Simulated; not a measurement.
## Simulated STM of Ni(110)-(1x3) missing row

What would an STM show on Ni(110)-(1x3) missing row at several biases?

Main program and level: unnamed code; plane-wave DFT, r2SCAN, built-in PAW, in the first sound run; inputs show where later runs differ.

**1. Starting point**

The cell holds 14 atoms: 14 Ni. Cell: a = 10.560 Å, b = 2.489 Å, c = 21.978 Å, α = 90.0°, β = 90.0°, γ = 90.0°. Vacuum lies along c.

**2. Relaxation**

The structure is relaxed first, because levels and dipoles at a surface follow the positions of the outer atoms.

File input.yaml:

```yaml
crystal:
  lattice:
    - [10.56, 0.0, 0.0]
    - [0.0, 2.4890158698, 0.0]
    - [0.0, 0.0, 21.9780317396]
  atoms:
    - { symbol: Ni, position: [0.0, 0.0, 0.3867498282], spin: 0.7 }
    - { symbol: Ni, position: [0.33333333, 0.0, 0.3867498282], spin: 0.7 }
    - { symbol: Ni, position: [0.66666667, 0.0, 0.3867498282], spin: 0.7 }
    - { symbol: Ni, position: [0.16666667, 0.5, 0.4433749141], spin: 0.7 }
    - { symbol: Ni, position: [0.5, 0.5, 0.4433749141], spin: 0.7 }
    - { symbol: Ni, position: [0.83333333, 0.5, 0.4433749141], spin: 0.7 }
    - { symbol: Ni, position: [0.0, 0.0, 0.5], spin: 0.7 }
    - { symbol: Ni, position: [0.33333333, 0.0, 0.5], spin: 0.7 }
    - { symbol: Ni, position: [0.66666667, 0.0, 0.5], spin: 0.7 }
    - { symbol: Ni, position: [0.16666667, 0.5, 0.5566250859], spin: 0.7 }
    - { symbol: Ni, position: [0.5, 0.5, 0.5566250859], spin: 0.7 }
    - { symbol: Ni, position: [0.83333333, 0.5, 0.5566250859], spin: 0.7 }
    - { symbol: Ni, position: [0.0, 0.0, 0.6132501718], spin: 0.7 }
    - { symbol: Ni, position: [0.33333333, 0.0, 0.6132501718], spin: 0.7 }
magnetization:
  spin_polarized: true
kpoints:
  mp_grid: { grid: [3, 11, 1] }
hamiltonian:
  xc: r2scan
scf:
  occupations: { method: fermi_dirac, width: 0.1 }
  convergence: { dr2_threshold: 1.0e-08 }
efield:
  axis: 3
  dipole_correction: true
  ramp_position: 0.97
  ramp_width: 0.06
relax:
  f_tol: 0.015
  max_steps: 90
  constraints: [{ sites: [0, 1, 2, 3, 4, 5] }]
output:
  write_potential: true
  write_density: true
  volumetric_format: npy
```

Command:

```console
dft run input.yaml --threads 8 --pin off --max-ram 12288MiB --backend cpu --events-out ev --progress --plain --runs-dir out
```

Numbers of over 12 decimals in the logs are rounded to 6 here.

The program printed:

```text
Engine: dft, aarch64-unknown-linux-gnu
Pseudopotentials: kind: paw
Pseudopotential: Ni, paw, valence charge 18, recommended cutoff 500 eV (meta_gga), Ni.paw
Functional definition: r2SCAN
  parameter k0 = 0.174
  parameter k1 = 0.065
  parameter a1 = 4.9479
  exchange = r2scan_x(k0 = k0, k1 = k1, a1 = a1)
  correlation = r2scan_c
Crystal: 14 atoms, lattice volume = 577.671 Å³
Basis set: ecut = 500 eV, 14763 PW (Γ), exchange–correlation on 320×80×648 points (64 copies of the dense FFT grid, shifted against one another)
Bands: 158, of which v1, the nominal top of the filled ones, is band 126 counted from 1 (125 counted from 0)
Symmetry: 4 space group operations
k-points: 12 of 33
Non-local potential: Ni, projectors of the file, l = 0: 3, l = 1: 2, l = 2: 3, l = 3: 1
PAW form: soft (Blöchl's): semilocal exchange-correlation on the pseudo side does not see the compensation charge
PAW frozen core: Ni, regenerated for the run's functional (the file was generated under x = pbe(κ = 0.804, μ = 0.219515), c = pbe(β = 0.066725))
PAW one-centre angular grid: Ni, 590 points (default); XC on 160 Gauss nodes
Initial density: superposition of atomic densities (neutral atoms: chi_scale 0, normalization atom)
Starting moments: Σ|m| = 9.8 μB on 14 of 14 sites
Initial wavefunctions: pseudopotential atomic-orbital guess
Functional: x = r2scan, c = r2scan; τ floored in thin density (d = 2e-4 eV/Å³)
SCF iter   1: F=—  HF=-81809.344136 eV  |F-HF|=—  |Δ(HF+E_count)|=         —  Δρ=2.57e-2 (↑2.57e-2 ↓2.03e-2)  dr2=1.48e1  dr2_τ=8.22e-2  dr2_m=1.98e0  M=11.359 μB ∫|m|=12.050 μB  β_m=1.00  ethr=3.10e-3  p=0.000 e·Å  D=7.05e-8 V/Å  ΔV_dip=-0.00 eV  dr2_dipole=3.80e-3  V_vac-E_F(+/−)=7.40/7.40 eV  ⟨swp⟩=11.6  Hψ=21230  notcnv=0  defer=160
Mixer restart at iter 1: flushing history
efield: sawtooth ramp at fractional position 0.9700 (set: `efield.ramp_position`, or a place that a band, a saddle search or an elastic batch's reference lends), width 0.0600; the density the first Hamiltonian is built on has a dipole p = 0.000 e·Å; the dipole correction subtracts the counter field D = 7.05e-8 V/Å, which shifts the + side's vacuum level by -0.00 eV against the − side's; the planar-averaged density in the ramp window peaks in size at 1.2e-6 e/Å³
preconditioner: auto → LDOS  [metal: Δε(μ)=0.010 eV  Ē_g=7.123 eV  σ=0.100 eV  W_gap=0.02  n_scr=102 (ndim 8)  ℏωp=18.3 eV  f_vac=0.648  D(μ)=30.63/eV (n_scr^D=288)]
spin=Collinear: LDOS preconditioning applied to the charge; magnetization (m = ρ↑ − ρ↓) channel mixes plain (no charge-response kernel on spin).
SCF iter   2: F=—  HF=-81812.840397 eV  |F-HF|=—  |Δ(HF+E_count)|=    3.50e0  Δρ=1.41e-2 (↑1.41e-2 ↓1.11e-2)  dr2=4.51e0  dr2_τ=1.74e-2  dr2_m=6.33e-2  M=11.288 μB ∫|m|=12.644 μB  β_m=1.00  ethr=3.10e-3  p=-0.008 e·Å  D=-2.59e-3 V/Å  ΔV_dip=0.06 eV  dr2_dipole=2.04e-3  V_vac-E_F(+/−)=6.38/6.33 eV  ⟨swp⟩=3.3  Hψ=6736  notcnv=0  defer=343  κ⁻¹=1.0e0(r=1)
SCF iter   3: F=—  HF=-81819.405482 eV  |F-HF|=—  |Δ(HF+E_count)|=    6.57e0  Δρ=6.86e-3 (↑6.86e-3 ↓6.14e-3)  dr2=1.09e0  dr2_τ=7.06e-3  dr2_m=2.11e-2  M=11.410 μB ∫|m|=13.267 μB  β_m=1.00  ethr=1.79e-3  p=-0.014 e·Å  D=-4.47e-3 V/Å  ΔV_dip=0.10 eV  dr2_dipole=2.36e-4  V_vac-E_F(+/−)=5.67/5.58 eV  ⟨swp⟩=3.4  Hψ=5977  notcnv=0  defer=345  κ⁻¹=1.4e-1(r=2)
SCF iter   4: F=—  HF=-81823.889870 eV  |F-HF|=—  |Δ(HF+E_count)|=    4.48e0  Δρ=4.76e-3 (↑3.67e-3 ↓4.76e-3)  dr2=2.64e-1  dr2_τ=9.74e-4  dr2_m=3.88e-3  M=11.395 μB ∫|m|=13.689 μB  β_m=1.00  ethr=4.34e-4  p=-0.019 e·Å  D=-6.03e-3 V/Å  ΔV_dip=0.13 eV  dr2_dipole=4.27e-4  V_vac-E_F(+/−)=4.98/4.85 eV  ⟨swp⟩=3.3  Hψ=6424  notcnv=0  defer=339  κ⁻¹=5.5e-3(r=3)
SCF iter   5: F=—  HF=-81825.490110 eV  |F-HF|=—  |Δ(HF+E_count)|=         —  Δρ=9.59e-3 (↑3.81e-3 ↓9.59e-3)  dr2=1.10e-1  dr2_τ=1.46e-3  dr2_m=1.76e-1  M=12.225 μB ∫|m|=14.664 μB  β_m=1.00  ethr=1.05e-4  p=-0.019 e·Å  D=-6.09e-3 V/Å  ΔV_dip=0.13 eV  dr2_dipole=3.36e-3  V_vac-E_F(+/−)=4.55/4.42 eV  ⟨swp⟩=2.3  Hψ=7511  notcnv=0  defer=334  κ⁻¹=5.5e-3(r=3)
SCF iter   6: F=—  HF=-81825.499271 eV  |F-HF|=—  |Δ(HF+E_count)|=   9.16e-3  Δρ=3.49e-3 (↑1.96e-3 ↓3.49e-3)  dr2=3.71e-2  dr2_τ=4.70e-4  dr2_m=3.23e-2  M=11.667 μB ∫|m|=14.236 μB  β_m=1.00  ethr=1.98e-5  p=-0.014 e·Å  D=-4.36e-3 V/Å  ΔV_dip=0.10 eV  dr2_dipole=3.93e-5  V_vac-E_F(+/−)=4.50/4.41 eV  ⟨swp⟩=2.8  Hψ=8001  notcnv=0  defer=334  κ⁻¹=5.5e-3(r=3)
SCF iter   7: F=—  HF=-81825.510213 eV  |F-HF|=—  |Δ(HF+E_count)|=   1.09e-2  Δρ=1.56e-3 (↑5.44e-4 ↓1.56e-3)  dr2=8.83e-3  dr2_τ=9.82e-5  dr2_m=3.14e-3  M=11.578 μB ∫|m|=14.199 μB  β_m=1.00  ethr=1.47e-5  p=-0.015 e·Å  D=-4.63e-3 V/Å  ΔV_dip=0.10 eV  dr2_dipole=9.67e-5  V_vac-E_F(+/−)=4.45/4.34 eV  ⟨swp⟩=2.2  Hψ=7448  notcnv=0  defer=344  κ⁻¹=4.0e-3(r=4)
SCF iter   8: F=—  HF=-81825.840257 eV  |F-HF|=—  |Δ(HF+E_count)|=         —  Δρ=9.68e-3 (↑9.90e-4 ↓9.68e-3)  dr2=7.21e-2  dr2_τ=2.02e-3  dr2_m=1.31e-1  M=11.670 μB ∫|m|=14.257 μB  β_m=1.00  ethr=3.50e-6  p=-0.015 e·Å  D=-4.58e-3 V/Å  ΔV_dip=0.10 eV  dr2_dipole=4.19e-4  V_vac-E_F(+/−)=4.41/4.31 eV  ⟨swp⟩=2.2  Hψ=6305  notcnv=0  defer=346  κ⁻¹=4.0e-3(r=4)
SCF iter   9: F=—  HF=-81825.605553 eV  |F-HF|=—  |Δ(HF+E_count)|=   2.35e-1  Δρ=1.95e-3 (↑7.40e-4 ↓1.95e-3)  dr2=8.03e-3  dr2_τ=7.83e-5  dr2_m=8.36e-3  M=11.533 μB ∫|m|=14.104 μB  β_m=1.00  ethr=1.98e-5  p=-0.017 e·Å  D=-5.23e-3 V/Å  ΔV_dip=0.11 eV  dr2_dipole=3.15e-4  V_vac-E_F(+/−)=4.41/4.30 eV  ⟨swp⟩=2.5  Hψ=7353  notcnv=0  defer=346  κ⁻¹=4.0e-3(r=4)
SCF iter  10: F=—  HF=-81825.607222 eV  |F-HF|=—  |Δ(HF+E_count)|=   1.67e-3  Δρ=1.08e-3 (↑3.12e-4 ↓1.08e-3)  dr2=2.53e-3  dr2_τ=2.20e-5  dr2_m=1.07e-3  M=11.533 μB ∫|m|=14.091 μB  β_m=1.00  ethr=3.19e-6  p=-0.016 e·Å  D=-4.90e-3 V/Å  ΔV_dip=0.11 eV  dr2_dipole=1.16e-7  V_vac-E_F(+/−)=4.42/4.31 eV  ⟨swp⟩=2.0  Hψ=7167  notcnv=0  defer=354  κ⁻¹=5.3e-4(r=5)
SCF iter  11: F=—  HF=-81825.709227 eV  |F-HF|=—  |Δ(HF+E_count)|=         —  Δρ=4.31e-3 (↑6.36e-4 ↓4.31e-3)  dr2=1.58e-2  dr2_τ=2.98e-4  dr2_m=2.31e-2  M=11.520 μB ∫|m|=14.075 μB  β_m=1.00  ethr=1.00e-6  p=-0.016 e·Å  D=-4.90e-3 V/Å  ΔV_dip=0.11 eV  dr2_dipole=1.46e-4  V_vac-E_F(+/−)=4.40/4.29 eV  ⟨swp⟩=2.0  Hψ=6799  notcnv=0  defer=354  κ⁻¹=5.3e-4(r=5)
SCF iter  12: F=—  HF=-81825.644569 eV  |F-HF|=—  |Δ(HF+E_count)|=   6.47e-2  Δρ=6.78e-4 (↑5.56e-4 ↓6.78e-4)  dr2=4.20e-3  dr2_τ=1.39e-5  dr2_m=1.47e-3  M=11.515 μB ∫|m|=14.056 μB  β_m=1.00  ethr=1.98e-5  p=-0.019 e·Å  D=-5.92e-3 V/Å  ΔV_dip=0.13 eV  dr2_dipole=1.12e-3  V_vac-E_F(+/−)=4.41/4.28 eV  ⟨swp⟩=2.0  Hψ=6563  notcnv=0  defer=355  κ⁻¹=5.3e-4(r=5)
[...]
iter 2 met the thresholds in force, and the SCF goes on: an eigenvalue changes by 5.57 meV, over its tolerance of 3.16 meV (output.eigenvalues, Limitations)
SCF iter   2: F=-81825.827697 eV  HF=-81825.827697 eV  |F-HF|=6.26e-10  |Δ(HF+E_count)|=   2.30e-9  Δρ=8.50e-7 (↑2.29e-7 ↓8.50e-7)  dr2=5.54e-9  dr2_τ=1.38e-11  dr2_m=6.09e-10  M=11.405 μB ∫|m|=13.876 μB  β_m=1.00  ethr=1.00e-12  p=-0.033 e·Å  D=-1.02e-2 V/Å  ΔV_dip=0.22 eV  dr2_dipole=1.32e-10  V_vac-E_F(+/−)=4.51/4.28 eV  ⟨swp⟩=7.4  Hψ=25118  notcnv=0  κ⁻¹=1.0e0(r=1)
iter 3 met the thresholds in force, and the SCF goes on: an eigenvalue changes by 4.75 meV, over its tolerance of 3.16 meV (output.eigenvalues, Limitations)
SCF iter   3: F=-81825.827697 eV  HF=-81825.827697 eV  |F-HF|=4.37e-10  |Δ(HF+E_count)|=   1.31e-9  Δρ=8.16e-7 (↑1.89e-7 ↓8.16e-7)  dr2=4.53e-9  dr2_τ=1.07e-11  dr2_m=6.60e-10  M=11.405 μB ∫|m|=13.876 μB  β_m=1.00  ethr=1.00e-12  p=-0.033 e·Å  D=-1.02e-2 V/Å  ΔV_dip=0.22 eV  dr2_dipole=1.18e-10  V_vac-E_F(+/−)=4.51/4.28 eV  ⟨swp⟩=6.8  Hψ=22003  notcnv=0
Mixer restart at iter 3: flushing history
SCF iter   4: F=-81825.827697 eV  HF=-81825.827697 eV  |F-HF|=3.35e-10  |Δ(HF+E_count)|=   3.67e-9  Δρ=3.74e-7 (↑3.73e-8 ↓3.74e-7)  dr2=4.91e-10  dr2_τ=2.56e-12  dr2_m=1.96e-10  M=11.405 μB ∫|m|=13.876 μB  β_m=1.00  ethr=1.00e-12  p=-0.033 e·Å  D=-1.02e-2 V/Å  ΔV_dip=0.22 eV  dr2_dipole=7.71e-11  V_vac-E_F(+/−)=4.51/4.28 eV  ⟨swp⟩=2.0  Hψ=4826  notcnv=0  κ⁻¹=1.0e0(r=1)
SCF iter   5: F=-81825.827697 eV  HF=-81825.827697 eV  |F-HF|=2.55e-8  |Δ(HF+E_count)|=  3.78e-10  Δρ=1.43e-6 (↑1.29e-7 ↓1.43e-6)  dr2=2.43e-8  dr2_τ=3.13e-11  dr2_m=2.30e-9  M=11.405 μB ∫|m|=13.876 μB  β_m=1.00  ethr=1.00e-12  p=-0.033 e·Å  D=-1.02e-2 V/Å  ΔV_dip=0.22 eV  dr2_dipole=3.38e-9  V_vac-E_F(+/−)=4.51/4.28 eV  ⟨swp⟩=1.0  Hψ=3792  notcnv=0  κ⁻¹=1.2e-1(r=2)
SCF iter   6: F=-81825.827697 eV  HF=-81825.827697 eV  |F-HF|=5.53e-9  |Δ(HF+E_count)|=  6.11e-10  Δρ=1.03e-6 (↑6.24e-8 ↓1.03e-6)  dr2=7.16e-9  dr2_τ=1.68e-11  dr2_m=1.28e-9  M=11.405 μB ∫|m|=13.876 μB  ethr=1.00e-12  p=-0.033 e·Å  D=-1.02e-2 V/Å  ΔV_dip=0.22 eV  dr2_dipole=1.26e-10  V_vac-E_F(+/−)=4.51/4.28 eV  ⟨swp⟩=8.7  Hψ=23903  notcnv=0
SCF 6 converged in 6 iterations: F = -81825.827697 eV  dr2 = 7.16e-9
NSCF: frozen V_eff on 12 k-points
the band table was solved once a step of the walk had ended and its energy, with any forces and stress, was formed, with the checks that follow a solve (11052 applications of the Hamiltonian). They found nothing against the state; the energy, forces and stress were not computed again (output.eigenvalues in the input reference)
WARN: The output density's exchange-correlation potential varies sharply where the density is thin. Do not read a vacuum level from v_tot or v_xc, or from such a field of the output density. On a cell that repeats whose density bears no net charge and no dipole along the vacuum's axis use v_es (v_loc + v_h of the components); under efield.dipole_correction with no amplitude use v_es + v_field, which holds any externa [...]
SCF converged after 6 iterations
Stability not checked: this state was not tested for a lower state beside it, because the mixer in use, unlike msr1, does not test its closes by its own steps (another_mixer; see scf.mixing.algorithm and scf.lower_state_search)
an eigenvalue changed by more than its tolerance at an iteration that met the thresholds in force, so the SCF went on 2 times, its first undamped step at iteration 3: the last check found none over its tolerance
Magnetization: 11.4046 μB (131.7023 up, 120.2977 down)
Absolute magnetization: 13.8880 μB (∫|ρ↑−ρ↓|, with the PAW one-centre terms)
Spin contamination: 0.4477 ħ² per cell (⟨S²⟩ above its minimum at these occupations)
Per-site moments (μB) at R_I (Å): [(0.953499, 0.990176), (0.953499, 0.990176), (1.008479, 1.026719), (0.743572, 1.008506), (0.815397, 1.002996), (0.815397, 1.002996), (0.820129, 0.984592), (0.820129, 0.984592), (0.768122, 1.018094), (0.823836, 0.991833), (0.898392, 0.995410), (0.898392, 0.995410), (0.949752, 0.984592), (0.949752, 0.984592)]
Free energy (F): -81825.827697 eV
Harris-Foulkes:  -81825.827697 eV  (|F-HF|=5.53e-9)
Internal energy: -81825.304856 eV  (E = F + TS)
E sigma→0 (E₀):  -81825.566276 eV
Entropy (-TS):   -0.522841 eV (-37.346 meV/atom)
Fermi energy:    1.597388 eV
Dipole field:    D = -0.010193 V/Å  (p = -0.032539 e·Å, saw-weighted, corrected)
Work function:   Φ+ = 4.5082 eV   Φ− = 4.2841 eV
Levels:          The Fermi level and band energies are counted from a zero that moves with the ramp; work functions are not
--- Per-component energies (eV) ---
  E_band       = -8472.411698
  E_kinetic    = 3931.536096
  E_local      = -490217.773199  (includes V_loc(G=0)·N_el)
  E_nonlocal   = 8997.389701
  E_hartree    = 239100.099991
  E_xc         = -1084.829847
  E_vxc        = -1611.815126  (∫ρ·V_xc dr)
  E_paw        = -23044.333243  (= ΣΔE_a)
  E_vpaw       = -7892.015757  (= ΣTr[D̂ρ^β])
  E_aug_tail   = 0.003276  (compensation charges beyond the density's cutoff)
  E_vtau       = 120.636330  (kinetic-family band-sum trace: ∫τ·v_τ [+ j·A + Jᵃ·Aᵃ] dr)
  E_efield     = 0.000166  (sawtooth field / dipole correction)
  E_vefield    = -0.580547  (∫n·V_field dr)
  E_ewald      = 180496.803164
  E_core_change = -4.200960  (= ΣΔE_core)
  E_smearing   = -0.522841  (= −TS)
  E_closure    = -0.000000  (closes the sum)
  Σ components = -81825.827697   (vs F -81825.827697, Δ=0.00e0)
--- Forces (eV/Å), atoms counted from 1 ---
  atom   1  Ni    -0.02175352     0.00000000     0.58794878
  atom   2  Ni     0.02175352     0.00000000     0.58794878
  atom   3  Ni     0.00000000     0.00000000     0.79210810
  atom   4  Ni     0.00000000     0.00000000    -0.62540446
  atom   5  Ni     0.30849818     0.00000000    -0.67047419
  atom   6  Ni    -0.30849818     0.00000000    -0.67047419
  atom   7  Ni     0.00475388     0.00000000     0.00596019
  atom   8  Ni    -0.00475388     0.00000000     0.00596019
  atom   9  Ni     0.00000000     0.00000000    -0.00369982
  atom  10  Ni     0.00000000     0.00000000    -0.01276631
  atom  11  Ni    -0.00221756     0.00000000    -0.00072717
  atom  12  Ni     0.00221756     0.00000000    -0.00072717
  atom  13  Ni    -0.00066343     0.00000000     0.00216409
  atom  14  Ni     0.00066343     0.00000000     0.00216409
  max |Σ_I F_I| component: 1.91e-5 eV/Å
--- Band table (eV; the first three rows and the last of 24) ---
  k-point 0 ↑: bands = [... 122 lower, 0.2693, 0.2857, 0.2912, 0.3347, 0.4838, 0.5076, 0.5149, 0.5349, ... 28 higher]
  k-point 1 ↑: bands = [... 122 lower, 0.2515, 0.3020, 0.3616, 0.3968, 0.4256, 0.4311, 0.4878, 0.4943, ... 28 higher]
  k-point 2 ↑: bands = [... 122 lower, 0.2106, 0.2694, 0.2855, 0.3471, 0.3718, 0.4068, 0.4125, 0.5411, ... 28 higher]
  k-point 11 ↓: bands = [... 122 lower, 2.1077, 2.1146, 2.3096, 2.3141, 2.4344, 2.5444, 2.6608, 3.0144, ... 28 higher]
--- Relaxed structure (5 steps of the walk, 5 accepted, 0 SCFs on fresh bases) ---
  F+E_penalty+E_count = -81825.82769693 eV   max|allowed force component| = 1.277e-2 eV/Å
  atoms:
    - { symbol: Ni, position: [1.666666669754489e-9, 0.0, 0.3867498282] }
    - { symbol: Ni, position: [0.333333, 0.0, 0.3867498282] }
    - { symbol: Ni, position: [0.666667, 0.0, 0.3867498282] }
    - { symbol: Ni, position: [0.166667, 0.500000, 0.443375] }
    - { symbol: Ni, position: [0.500000, 0.500000, 0.443375] }
    - { symbol: Ni, position: [0.833333, 0.500000, 0.443375] }
    - { symbol: Ni, position: [0.000139622, 0.0, 0.495969] }
    - { symbol: Ni, position: [0.333194, 0.0, 0.495969] }
    - { symbol: Ni, position: [0.666667, 0.0, 0.501133] }
    - { symbol: Ni, position: [0.166667, 0.500000, 0.555349] }
    - { symbol: Ni, position: [0.497463, 0.500000, 0.554002] }
    - { symbol: Ni, position: [0.835871, 0.500000, 0.554002] }
    - { symbol: Ni, position: [0.00095457, 0.0, 0.604572] }
    - { symbol: Ni, position: [0.332379, 0.0, 0.604572] }
```

The job ended after 18 min (8 threads of Arm Neoverse V2, shared host; peak memory 6.5 GiB; 2.3 h of CPU time).

The steps of the relaxation:

```
step  energy less that of the first step (eV)  largest force component (eV/Å)
   1                                   0.0000                          0.8477
   2                                  -0.1119                          0.5130
   3                                  -0.1774                          0.0875
   4                                  -0.1787                          0.0292
   5                                  -0.1789                          0.0128
```

The run keeps the 4 symmetry operations that it works with, so distortions that break them were not tested.

The atoms that moved most (Å):

| atom | dx | dy | dz | length |
| --- | --- | --- | --- | --- |
| Ni13 | 0.010 | 0.000 | -0.191 | 0.191 |
| Ni14 | -0.010 | 0.000 | -0.191 | 0.191 |
| Ni7 | 0.001 | 0.000 | -0.089 | 0.089 |
| Ni8 | -0.001 | 0.000 | -0.089 | 0.089 |
| Ni12 | 0.027 | 0.000 | -0.058 | 0.064 |
| Ni11 | -0.027 | 0.000 | -0.058 | 0.064 |
| Ni10 | 0.000 | 0.000 | -0.028 | 0.028 |
| Ni9 | 0.000 | 0.000 | 0.025 | 0.025 |

This step gave:

| Property | Result |
| --- | --- |
| energy at zero smearing | -81825.5663 eV |
| total moment | 11.40 μB |
| work function, upper face | 4.508 eV |
| work function, lower face | 4.284 eV |
| dipole along the normal | -0.03254 e·Å |
| step between the vacuum levels | 0.2240 eV |

Site moment by atom:

| atom | site moment (μB) |
| --- | --- |
| Ni1 | 0.95 |
| Ni2 | 0.95 |
| Ni3 | 1.01 |
| Ni4 | 0.74 |
| Ni5 | 0.82 |
| Ni6 | 0.82 |
| Ni7 | 0.82 |
| Ni8 | 0.82 |
| Ni9 | 0.77 |
| Ni10 | 0.82 |
| Ni11 | 0.90 |
| Ni12 | 0.90 |
| Ni13 | 0.95 |
| Ni14 | 0.95 |

The relaxation took 5 steps and lowered the energy by 0.18 eV; the largest force on the free atoms ends at 0.013 eV/Å.

The work function of the upper face is 4.51 eV.

(Part 1 of 4 ends here.)

[Logs are printed without paths, hosts, clocks, repeated set-up lines and the standing remarks that a program may print on its own settings, such as how far it seeks lower states.]

[Hosts, paths, dates, database ids (printed as entryN), source tags and the programs' standing remarks are cut or masked in the printed files.]
